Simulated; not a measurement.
# A ladder of settings on twisted Ti3C2O2 MXene bilayer, 38.21° (98 atoms), part 3 of 3

Aim: see how far forces and energy of twisted Ti3C2O2 MXene bilayer, 38.21° (98 atoms) move when the settings change, and what each change costs. A setting counts as converged where the r.m.s. difference of forces stays under 1 % of the r.m.s. force.

Kohn-Sham DFT, PBE+D3(BJ), PAW (set soft_2), plane waves.

The cell: 42 Ti, 28 C and 28 O. Beside vacuum, support functions can miss their usual error bounds without a warning. The main run has no spin polarisation.

So far. Step 7 (Functional RPBE+D3(BJ)): Forces differ from the reference by 426 meV/Å r.m.s., 177 % of their size. Step 8 (Cutoff 600 eV): Forces differ from the reference by 0.82 meV/Å r.m.s., 0.34 % of their size, within a tolerance of 1 %; the energy by -3.2 meV/atom. It took 63 s and 14 cycles; the reference's time can't be set against it, since the two runs asked for unlike analyses.

### Step 9. A run with a doubtful setting

The input is spoilt on purpose; the run shows how that looks.

File input.yaml:

```yaml
crystal:
  lattice:
    - [8.0431, 0.0, 0.0]
    - [-4.02155, 6.96553, 0.0]
    - [0.0, 0.0, 30.6]
  atoms:
    [... the 98 atom lines of step 2 ...]
kpoints:
  mp_grid: { grid: [1, 1, 1] }
hamiltonian:
  xc: pbe
  dispersion: d3bj
scf:
  occupations: { method: gaussian, width: 0.025 }
  max_iter: 80
output:
  forces: true
```

On the command line:

```sh
$ dft run input.yaml --threads 8 --pin off --max-ram 15872MiB --backend cpu --events-out ev --progress --plain --runs-dir out
```

Numbers of over 12 decimals in the logs are rounded to 6 here.

Log:

```text
[...]
Crystal: 98 atoms, lattice volume = 1714.348 Å³
Basis set: ecut = 420 eV, 33601 PW (Γ), exchange–correlation on 108×108×432 points (8 copies of the dense FFT grid, shifted against one another)
Bands: 490, of which v1, the nominal top of the filled ones, is band 392 counted from 1 (391 counted from 0)
Symmetry: 1 space group operations
[...]
k-points: 1
[...]
SCF iter   1: F=—  HF=-128024.152436 eV  |F-HF|=—  |Δ(HF+E_count)|=         —  Δρ=9.91e-3  dr2=4.90e0  ethr=1.77e-3  ⟨swp⟩=6.0  Hψ=2007  notcnv=0  defer=22
[...]
SCF iter   3: F=—  HF=-128023.577198 eV  |F-HF|=—  |Δ(HF+E_count)|=   1.92e-1  Δρ=2.13e-3  dr2=1.29e-1  ethr=4.61e-4  ⟨swp⟩=2.0  Hψ=496  notcnv=0  defer=46
automatic band count: iteration 3 solves 454 bands in place of 490: the levels show a gap, and the empty bands left out lie too high to hold charge; the band table lists the bands solved (type scf.n_extra_bands for more)
SCF iter   4: F=—  HF=-128023.578668 eV  |F-HF|=—  |Δ(HF+E_count)|=   1.47e-3  Δρ=8.59e-4  dr2=3.17e-2  ethr=1.65e-5  ⟨swp⟩=2.0  Hψ=645  notcnv=0  defer=46
[...]
SCF iter  14: F=-128023.579538 eV  HF=-128023.579538 eV  |F-HF|=4.32e-9  |Δ(HF+E_count)|=   1.94e-8  Δρ=6.06e-7  dr2=1.28e-8  ethr=1.28e-11  ⟨swp⟩=4.0  Hψ=1294  notcnv=0
SCF 1 converged in 14 iterations: F = -128023.579538 eV  dr2 = 1.28e-8
[...]
SCF converged after 14 iterations
Free energy (F): -128023.579538 eV
[...]
Internal energy: -128023.578252 eV  (E = F + TS)
E sigma→0 (E₀):  -128023.578895 eV
Entropy (-TS):   -0.001286 eV (-0.013 meV/atom)
Fermi energy:    5.758764 eV
[...]
--- Forces (eV/Å), atoms counted from 1 ---
  atom   1  Ti    -0.48737866     0.02772131    -0.15038217
  atom   2  C      0.43074198    -0.13570774    -0.38405398
  atom   3  C      0.27329407    -0.04467501     0.38447313
  atom   4  Ti    -0.42712031     0.00667386     0.04194513
  atom   5  Ti    -0.25984353    -0.35004934     0.29173343
  atom   6  O      0.11719050     0.10354169     0.19610956
  atom   7  O      0.28727680    -0.03617101    -0.39480165
  atom   8  Ti    -0.43118614    -0.08673909     0.17153308
  atom   9  C      0.02925318     0.03371863    -0.07072222
  atom  10  C      0.17459185     0.33474168     0.24537879
  atom  11  Ti    -0.07199395     0.00381513    -0.09757654
  atom  12  Ti    -0.24852109     0.17043116     0.36823728
  atom  13  O      0.07899722     0.14237590     0.46403933
  atom  14  O      0.08669500     0.23391884    -0.38038614
[...]
atom  97  O      0.04171909     0.20648167     0.21088702
  atom  98  O      0.07680121     0.16727764    -0.42549887
  max |Σ_I F_I| component: 1.41e-4 eV/Å
```

The job ended after 5.9 s (8 threads of AMD EPYC 9R45 (Zen 5), shared host; peak memory 2.5 GiB).

The run converged on the changed input; its numbers don't describe the system as set up.

The change made on purpose: kpoints.mp_grid.grid = [1, 1, 1].

Against the plane-wave single point:

```
r.m.s. difference of force components : 234.9 meV/Å
longest difference of force vectors   : 678.9 meV/Å
force difference over r.m.s. force    : 97.39 %
```

### Step 10. Cost against change

Each row is set against the plane-wave reference (Kohn-Sham DFT, PBE+D3(BJ), PAW (set soft_2), plane waves; r.m.s. force component 0.241 eV/Å). Energies are set beside the reference only for runs with its functional, potentials and electron count. Times are for 8 threads of AMD EPYC 9R45 (Zen 5), shared host. The reference's time includes the DOS and grids, which some other runs skip.

| run | Δ force, r.m.s. (meV/Å) | share of r.m.s. force (%) | Δ energy (meV/atom) | cycles | time | host memory (GiB) |
| --- | --- | --- | --- | --- | --- | --- |
| reference | - | - | - | 14 | 44 s | 12 |
| support functions low | 0.874 | 0.362 | -3.93 | 25 | 2 min | 5.5 |
| rPW86 exchange with PBE correlation+rVV10 | 103 | 42.7 | - | 15 | 48 s | 12 |
| isolated slab (cell lengthened by the program) | 0.348 | 0.144 | 0.438 | 14 | 90 s | 13 |
| functional revPBE+D3(BJ) | 60.0 | 24.9 | - | 13 | 37 s | 13 |
| functional RPBE+D3(BJ) | 426 | 177 | - | 14 | 39 s | 12 |
| cutoff 600 eV | 0.825 | 0.342 | -3.25 | 14 | 63 s | 12 |

### Step 11. What the reference run shows

The comparisons rest on this run, so its electronic structure is set out here.

Length of the force by element:

| element | coordination | atoms | mean length of the force (eV/Å) | spread | least | most |
| --- | --- | --- | --- | --- | --- | --- |
| C | all | 28 | 0.591 | 0.179 | 0.109 | 0.947 |
| O | all | 28 | 0.221 | 0.130 | 0.0543 | 0.599 |
| Ti | all | 42 | 0.308 | 0.117 | 0.113 | 0.590 |

Löwdin charges by element (they lack the spilled electrons, 0.027 e an atom on average):

| element | coordination | atoms | mean charge (e) | spread | least | most |
| --- | --- | --- | --- | --- | --- | --- |
| C | all | 28 | -0.847 | 0.0023 | -0.852 | -0.844 |
| O | all | 28 | -0.605 | 0.0042 | -0.612 | -0.598 |
| Ti | all | 42 | 1.03 | 0.124 | 0.854 | 1.13 |

By region:

| region | atoms | mean length of the force (eV/Å) |
| --- | --- | --- |
| layer 1 | 49 | 0.323 |
| layer 2 | 49 | 0.405 |

Density of states as counts of states in windows of 0.5 eV (from the Fermi level), total and the larger projections:

| from (eV) | to (eV) | total | layer 1 | layer 2 | Ti d | O p | C p | C s |
| --- | --- | --- | --- | --- | --- | --- | --- | --- |
| -10 | -9.5 | 23.9 | 11.9 | 11.9 | 5.3 | 0.2 | 0.3 | 15.6 |
| -9.5 | -9 | 8.8 | 4.3 | 4.4 | 1.6 | 0.0 | 0.0 | 6.6 |
| -9 | -6.5 | 0.0 | 0.0 | 0.0 | 0.0 | 0.0 | 0.0 | 0.0 |
| -6.5 | -6 | 2.4 | 1.2 | 1.2 | 0.6 | 0.8 | 0.6 | 0.0 |
| -6 | -5.5 | 8.0 | 3.8 | 4.2 | 2.0 | 3.9 | 1.2 | 0.1 |
| -5.5 | -5 | 41.8 | 20.9 | 20.7 | 10.2 | 23.2 | 4.8 | 0.4 |
| -5 | -4.5 | 33.1 | 16.1 | 16.9 | 8.6 | 18.5 | 4.3 | 0.3 |
| -4.5 | -4 | 70.5 | 35.5 | 34.5 | 16.0 | 41.0 | 9.8 | 0.7 |
| -4 | -3.5 | 29.5 | 14.7 | 14.5 | 6.4 | 14.5 | 6.6 | 0.5 |
| -3.5 | -3 | 23.4 | 11.5 | 11.6 | 7.5 | 6.6 | 8.3 | 0.1 |
| -3 | -2.5 | 25.7 | 12.8 | 12.7 | 9.4 | 4.6 | 10.7 | 0.1 |
| -2.5 | -2 | 39.8 | 19.7 | 19.9 | 14.2 | 8.4 | 15.9 | 0.4 |
| -2 | -1.5 | 26.1 | 12.9 | 13.0 | 9.1 | 4.4 | 11.7 | 0.2 |
| -1.5 | -1 | 19.0 | 9.3 | 9.5 | 5.7 | 3.3 | 9.4 | 0.1 |
| -1 | -0.5 | 13.1 | 6.5 | 6.5 | 4.2 | 2.3 | 6.4 | 0.0 |
| -0.5 | 0 | 2.5 | 1.2 | 1.2 | 1.1 | 0.6 | 0.7 | 0.0 |
| 0 | 0.5 | 5.7 | 2.8 | 2.8 | 3.6 | 1.1 | 0.8 | 0.0 |
| 0.5 | 1 | 16.9 | 8.4 | 8.4 | 12.4 | 1.9 | 2.4 | 0.1 |
| 1 | 1.5 | 24.3 | 12.2 | 11.8 | 20.2 | 1.9 | 1.6 | 0.2 |
| 1.5 | 2 | 26.6 | 13.1 | 13.2 | 22.9 | 1.7 | 1.4 | 0.1 |

Between -26 and -10 eV lie 79 more states.

The stored curve holds about 447 of the 784 electrons; the rest, give or take the few that broadening carries across the Fermi level, lie in deeper levels below its range.

The levels nearest the highest filled one (over half full), pooled over k-points and spins:

| level less the highest filled one (eV) | occupation |
| --- | --- |
| -0.0188 | 1.88 |
| -0.0116 | 1.75 |
| -0.0087 | 1.67 |
| -0.007 | 1.62 |
| -0.003 | 1.49 |
| 0 | 1.38 |
| 0.0307 | 0.213 |
| 0.424 | 0 |
| 0.427 | 0 |
| 0.428 | 0 |
| 0.436 | 0 |
| 0.444 | 0 |

Planar average of the electrostatic potential energy along the normal, with the Fermi level as zero, after a running mean with a triangular window 4 Å wide at its base:

| height (Å) | potential energy (eV) |
| --- | --- |
| 0.0 | 6.05 |
| 0.8 | 6.05 |
| 1.7 | 6.04 |
| 2.5 | 6.04 |
| 3.5 | 6.04 |
| 4.4 | 5.96 |
| 5.2 | 4.82 |
| 6.1 | 1.05 |
| 6.9 | -4.59 |
| 7.8 | -8.39 |
| 8.6 | -8.99 |
| 9.6 | -8.56 |
| 10.5 | -8.68 |
| 11.3 | -8.59 |
| 12.2 | -8.99 |
| 13.0 | -8.57 |
| 13.9 | -5.12 |
| 14.7 | -0.19 |
| 15.7 | 0.33 |
| 16.6 | -4.30 |
| 17.4 | -8.28 |
| 18.3 | -9.03 |
| 19.1 | -8.62 |
| 20.0 | -8.64 |
| 20.8 | -8.54 |
| 21.8 | -8.96 |
| 22.7 | -8.67 |
| 23.5 | -5.41 |
| 24.4 | 0.21 |
| 25.2 | 4.42 |
| 26.1 | 5.92 |
| 26.9 | 6.05 |
| 27.9 | 6.06 |
| 28.8 | 6.05 |
| 29.6 | 6.05 |
| 30.5 | 6.05 |

Valence density in the ca plane at fractional y = 0.000, with atoms of Ti and O within 0.2 Å of it. It is the smooth field of the valence electrons, not physical close to the nuclei.

Ten steps, logarithmic in the rise over the least value, from '0' (0.00 × 1e0 e/Å³) to '9' (9.75 × 1e0 e/Å³), each cell a mean:
```
00001368863212258985221246886311478753222379
00000246643222236764332234654201256542223357
00000123455432223334443222321000123322344443
00000012478742222234554321110000011122455543
00000002589852222235665321110000001122456543
00000012478742222235554322111000011122455543
00000012345433322333443322221000122222344433
00000022332334433322333344332100123344333223
00000012222344443322223565421000123466422222
00000011222345443222233565321000012466532222
00000001234344432223333454210000011345433332
00000012356533322234444332210000011223344432
00000012466532222234544322221000012222345443
00000123455432222334443222321000122322344433
00000022333333333333333333321000123333333333
00000012222345543222224676421000012467532222
00000001112356653222225898521000013689732222
00000001112356653222225898510000013689742222
00000012222345543222224676421000113577532222
00000134432233345543222344543100235443222235
00000257753222358875222236775211367753222368
00001379874212269996211247996312489863112379
```
Columns run along c (16.0 Å, from fractional 0.14 to 0.67 of the cell), rows up along a (8.0 Å). Atoms in or near the plane, at fractional coordinates: Ti at (0.34, 0.00), O at (0.45, 0.00), O at (0.23, 0.00), Ti at (0.66, 0.00), O at (0.55, 0.00).

Electrostatic potential energy in the ca plane at fractional y = 0.000, with atoms of Ti and O within 0.2 Å of it. With pseudopotentials it is smooth inside the atoms' cores, unlike the true potential.

Ten even steps from '0' (-33 eV) to '9' (11 eV), each cell a mean:
```
99999999999981006888861001589987101799960028
99999999999997457788874224788888657999996578
99999999999999763357887667777888889999999888
99999999999998630026888887413788899999999988
99999999999998610015898887101788899999999988
99999999999998630026888887413788899999999988
99999999999999864357888777777877889999999887
99999999999999887788887667888755689999998764
99999999999999988887667777887522478999998632
99999999999999988887568888887422478999998631
99999999999999875567788888887644589999998753
99999999999999752257888888767777789999999876
99999999999998742147888777757888899999999888
99999999999999753357887667778888889999999888
99999999999999876678887777888766789999999876
99999999999999988886467778887411378999998631
99999999999999988872017888886100158999998410
99999999999999988872017888986200158999998410
99999999999999988886457778887411378999998631
99999999999998788888876445788766678999998665
99999999999984127888862002688887313899972147
99999999999970006899851000488986000699940017
```
Columns run along c (16.0 Å, from fractional 0.06 to 0.58 of the cell; values clipped at the 3rd and 97th percentile), rows up along a (8.0 Å). Atoms in or near the plane, at fractional coordinates: Ti at (0.34, 0.00), O at (0.45, 0.00), O at (0.23, 0.00), O at (0.55, 0.00).

Mean Löwdin charges: C -0.85, O -0.60, Ti +1.03 e (they miss 0.34 % of the electrons, so they add up to more than the cell's charge). Within 0.4 eV of the Fermi level the largest share is Ti d (56 % of the projected weight). The potential stands 6.06 eV above the Fermi level over the upper face and 6.04 eV under the lower one, a reading of the work function, with no dipole correction.

### Step 12. Distances and neighbours

Bonds and neighbours are counted at the geometry of the runs.

Normalised to the volume that the atoms fill. Pair distribution functions g(r), in bins of 0.2 Å:

| r (Å) | total | Ti-Ti | Ti-C | Ti-O | C-C | C-O | O-O |
| --- | --- | --- | --- | --- | --- | --- | --- |
| 1.90 | 1.84 | 0.00 | 0.00 | 7.55 | 0.00 | 0.00 | 0.00 |
| 2.10 | 3.01 | 0.00 | 12.20 | 0.09 | 0.00 | 0.00 | 0.00 |
| 2.30 | 0.09 | 0.00 | 0.36 | 0.00 | 0.00 | 0.00 | 0.00 |
| 2.50 | 0.00 | 0.00 | 0.00 | 0.00 | 0.00 | 0.00 | 0.00 |
| 2.70 | 0.39 | 0.00 | 0.00 | 0.00 | 0.00 | 2.34 | 0.14 |
| 2.90 | 0.54 | 0.00 | 0.00 | 0.00 | 0.00 | 3.31 | 0.00 |
| 3.10 | 3.96 | 10.55 | 0.00 | 0.00 | 14.33 | 0.00 | 10.35 |
| 3.30 | 0.00 | 0.00 | 0.00 | 0.00 | 0.00 | 0.00 | 0.00 |
| 3.50 | 0.27 | 0.00 | 0.00 | 0.91 | 0.00 | 0.00 | 0.54 |
| 3.70 | 1.68 | 0.00 | 4.36 | 2.32 | 0.00 | 0.00 | 0.48 |
| 3.90 | 0.17 | 0.00 | 0.58 | 0.14 | 0.00 | 0.00 | 0.00 |
| 4.10 | 0.55 | 0.00 | 0.00 | 0.25 | 0.00 | 2.61 | 0.74 |
| 4.30 | 0.61 | 2.10 | 0.00 | 0.13 | 2.37 | 0.00 | 0.00 |
| 4.50 | 0.45 | 0.00 | 0.00 | 1.73 | 0.00 | 0.00 | 0.32 |
| 4.70 | 1.16 | 0.13 | 0.54 | 4.12 | 0.00 | 0.00 | 0.00 |
| 4.90 | 1.82 | 0.12 | 7.06 | 0.09 | 0.00 | 0.02 | 0.52 |
| 5.10 | 0.95 | 0.11 | 0.00 | 0.16 | 0.00 | 5.37 | 0.25 |
| 5.30 | 1.87 | 5.45 | 0.00 | 0.15 | 6.39 | 0.23 | 3.39 |
| 5.50 | 0.13 | 0.34 | 0.00 | 0.14 | 0.00 | 0.21 | 0.04 |
| 5.70 | 0.13 | 0.13 | 0.00 | 0.13 | 0.00 | 0.29 | 0.39 |
| 5.90 | 0.34 | 0.08 | 0.12 | 0.18 | 0.00 | 1.36 | 0.36 |
| 6.10 | 0.86 | 2.05 | 0.07 | 0.12 | 2.41 | 0.27 | 2.41 |
| 6.30 | 0.99 | 0.22 | 0.17 | 3.59 | 0.00 | 0.12 | 0.10 |
| 6.50 | 1.27 | 0.10 | 4.25 | 0.60 | 0.00 | 0.34 | 0.12 |
| 6.70 | 0.82 | 0.13 | 0.19 | 0.19 | 0.35 | 3.98 | 0.36 |
| 6.90 | 1.17 | 2.53 | 0.09 | 1.89 | 1.57 | 0.30 | 0.53 |
| 7.10 | 0.88 | 0.14 | 2.44 | 0.96 | 0.06 | 0.09 | 0.04 |
| 7.30 | 0.30 | 0.26 | 0.12 | 0.18 | 0.16 | 1.03 | 0.00 |

Bonds by pair of elements; cutoffs follow the first minimum of g(r), held within bounds set by covalent radii, and pairs that aren't listed don't count as bonded:

| pair A-B | cutoff (Å) | bonds | mean length (Å) | spread (Å) | shortest (Å) | B about A | A about B |
| --- | --- | --- | --- | --- | --- | --- | --- |
| Ti-C | 2.64 | 168 | 2.17 | 0.014 | 2.13 | 4 | 6 |
| Ti-O | 2.64 | 84 | 1.97 | 0.013 | 1.94 | 2 | 3 |

How many atoms have how many bonded neighbours:

| element | mean | 3 | 6 |
| --- | --- | --- | --- |
| C | 6 | 0 | 28 |
| O | 3 | 28 | 0 |
| Ti | 6 | 0 | 42 |

Bond angles, per cent of each kind in bins of 5°:

| angle (°) | Ti-C-Ti | C-Ti-C | C-Ti-O | O-Ti-O | Ti-O-Ti |
| --- | --- | --- | --- | --- | --- |
| 80–85 | 0.0 | 0.0 | 39.7 | 0.0 | 0.0 |
| 85–90 | 39.3 | 57.1 | 27.0 | 0.0 | 0.0 |
| 90–95 | 40.7 | 28.6 | 0.0 | 0.0 | 0.0 |
| 95–100 | 0.0 | 0.0 | 0.0 | 5.9 | 8.3 |
| 100–105 | 0.0 | 0.0 | 0.0 | 94.0 | 91.7 |
| 105–110 | 0.0 | 0.0 | 0.0 | 0.0 | 0.0 |
| 110–115 | 0.0 | 0.0 | 0.0 | 0.0 | 0.0 |
| 115–120 | 0.0 | 0.0 | 0.0 | 0.0 | 0.0 |
| 120–125 | 0.0 | 0.0 | 0.0 | 0.0 | 0.0 |
| 125–130 | 0.0 | 0.0 | 0.0 | 0.0 | 0.0 |
| 130–135 | 0.0 | 0.0 | 0.0 | 0.0 | 0.0 |
| 135–140 | 0.0 | 0.0 | 0.0 | 0.0 | 0.0 |
| 140–145 | 0.0 | 0.0 | 0.0 | 0.0 | 0.0 |
| 145–150 | 0.0 | 0.0 | 0.0 | 0.0 | 0.0 |
| 150–155 | 0.0 | 0.0 | 0.0 | 0.0 | 0.0 |
| 155–160 | 0.0 | 0.0 | 0.0 | 0.0 | 0.0 |
| 160–165 | 0.0 | 0.0 | 0.0 | 0.0 | 0.0 |
| 165–170 | 0.0 | 0.0 | 2.0 | 0.0 | 0.0 |
| 170–175 | 0.0 | 0.0 | 31.3 | 0.0 | 0.0 |
| 175–180 | 20.0 | 14.3 | 0.0 | 0.0 | 0.0 |

Bond angles (no mean is given where the spread exceeds 20°):

| angle | count | mean (°) | spread (°) |
| --- | --- | --- | --- |
| Ti-C-Ti | 420 | - | - |
| C-Ti-C | 294 | - | - |
| C-Ti-O | 252 | - | - |
| O-Ti-O | 84 | 101 | 0.6 |
| Ti-O-Ti | 84 | 101 | 0.6 |

With the cutoffs above, all C atoms have 6, all O atoms have 3 and all Ti atoms have 6 bonded neighbours.

Local excerpt of 13 atoms (numbers count through the whole input) about C79, which bears the longest force; x, y, z are measured from there.

| atom | x | y | z | distance (Å) | bonds | Löwdin charge (e) | Fx | Fy | Fz (eV/Å) |
| --- | --- | --- | --- | --- | --- | --- | --- | --- | --- |
| C79 | 0.00 | 0.00 | 0.00 | 0.00 | 6 | -0.85 | -0.02 | -0.22 | -0.92 |
| Ti81 | -0.57 | 1.64 | 1.26 | 2.14 | 6 | 1.12 | 0.01 | 0.07 | 0.33 |
| Ti67 | 1.73 | -0.36 | 1.24 | 2.16 | 6 | 1.12 | -0.07 | 0.26 | 0.44 |
| Ti78 | 1.14 | 1.32 | -1.28 | 2.16 | 6 | 0.86 | 0.17 | -0.18 | -0.08 |
| Ti85 | 0.56 | -1.67 | -1.28 | 2.18 | 6 | 0.86 | 0.05 | 0.17 | -0.10 |
| Ti50 | -1.73 | 0.32 | -1.29 | 2.18 | 6 | 0.86 | 0.14 | -0.16 | 0.03 |
| Ti88 | -1.16 | -1.36 | 1.28 | 2.19 | 6 | 1.12 | 0.23 | 0.29 | -0.05 |
| O55 | -1.73 | 0.31 | 2.14 | 2.77 | 3 | -0.60 | 0.12 | 0.04 | 0.59 |
| O83 | 1.14 | 1.31 | 2.18 | 2.78 | 3 | -0.61 | 0.17 | 0.11 | -0.03 |
| O90 | 0.59 | -1.68 | 2.16 | 2.80 | 3 | -0.60 | -0.13 | 0.00 | 0.10 |
| C93 | -2.29 | 1.96 | -0.02 | 3.02 | 6 | -0.85 | -0.13 | 0.22 | -0.65 |
| C58 | 2.87 | 0.98 | -0.01 | 3.03 | 6 | -0.85 | 0.02 | 0.15 | -0.71 |
| C86 | -0.57 | -2.98 | -0.02 | 3.03 | 6 | -0.85 | -0.05 | -0.36 | -0.50 |

The column of bonds counts only the pairs Ti-C within 2.64 Å, Ti-O within 2.64 Å; other neighbours, such as metal atoms beside each other in a compound, aren't counted, and periodic images can show an atom twice.

### Step 13. Summary of results

```json
{
  "free energy per atom": "-1306.3957 eV/atom",
  "r.m.s. force component": "0.2412 eV/Å",
  "potential in mid-vacuum, over the Fermi level": "6.048 eV",
  "wall time of the 8 DFT runs": "7.4 min"
}
```

Tightening the reference moves its forces by 0.34 % with a cutoff of 600 eV and 0.14 % with cutting off the images along the normal, within the tolerance. No finished run tests a denser k-mesh on its own, so convergence there is open, and in a cell without a clear gap sampling can be the largest error. Of the other numerical variants, support functions low (0.36 %) stays within 1 % of the reference. Among the changes of functional, dispersion, potentials or spin set against this reference, functional RPBE+D3(BJ) moves the forces most, by 426 meV/Å r.m.s. (177 %). At 98 atoms the run with support functions low takes roughly 2.7 times the time of plane waves (whose run also made extra analyses, so the like-for-like ratio is larger), in 25 SCF cycles against 14. Differences between support functions and plane waves include what basis error the plane-wave run still has.

In the run with isolated slab (cell lengthened by the program): the potential stands 6.07 eV above the Fermi level over the upper face and 6.03 eV under the lower one, a reading of the work function. In the reference run: 7 levels are partly filled, by over 2 % (on the run's k-points): no clear gap opens at this level. Levels of broken or missing bonds inside a gap of the host would look the same. The potential stands 6.06 eV above the Fermi level over the upper face and 6.04 eV under the lower one, a reading of the work function, with no dipole correction. With the cutoffs above, all C atoms have 6, all O atoms have 3 and all Ti atoms have 6 bonded neighbours.

Caveats: The geometry was built by rule, was displaced at random and isn't relaxed at this level: its force components are 0.24 eV/Å r.m.s.

[Logs are printed without paths, hosts, clocks, repeated set-up lines and the standing remarks that a program may print on its own settings, such as how far it seeks lower states.]

[Hosts, paths, dates, database ids (printed as entryN), source tags and the programs' standing remarks are cut or masked in the printed files.]
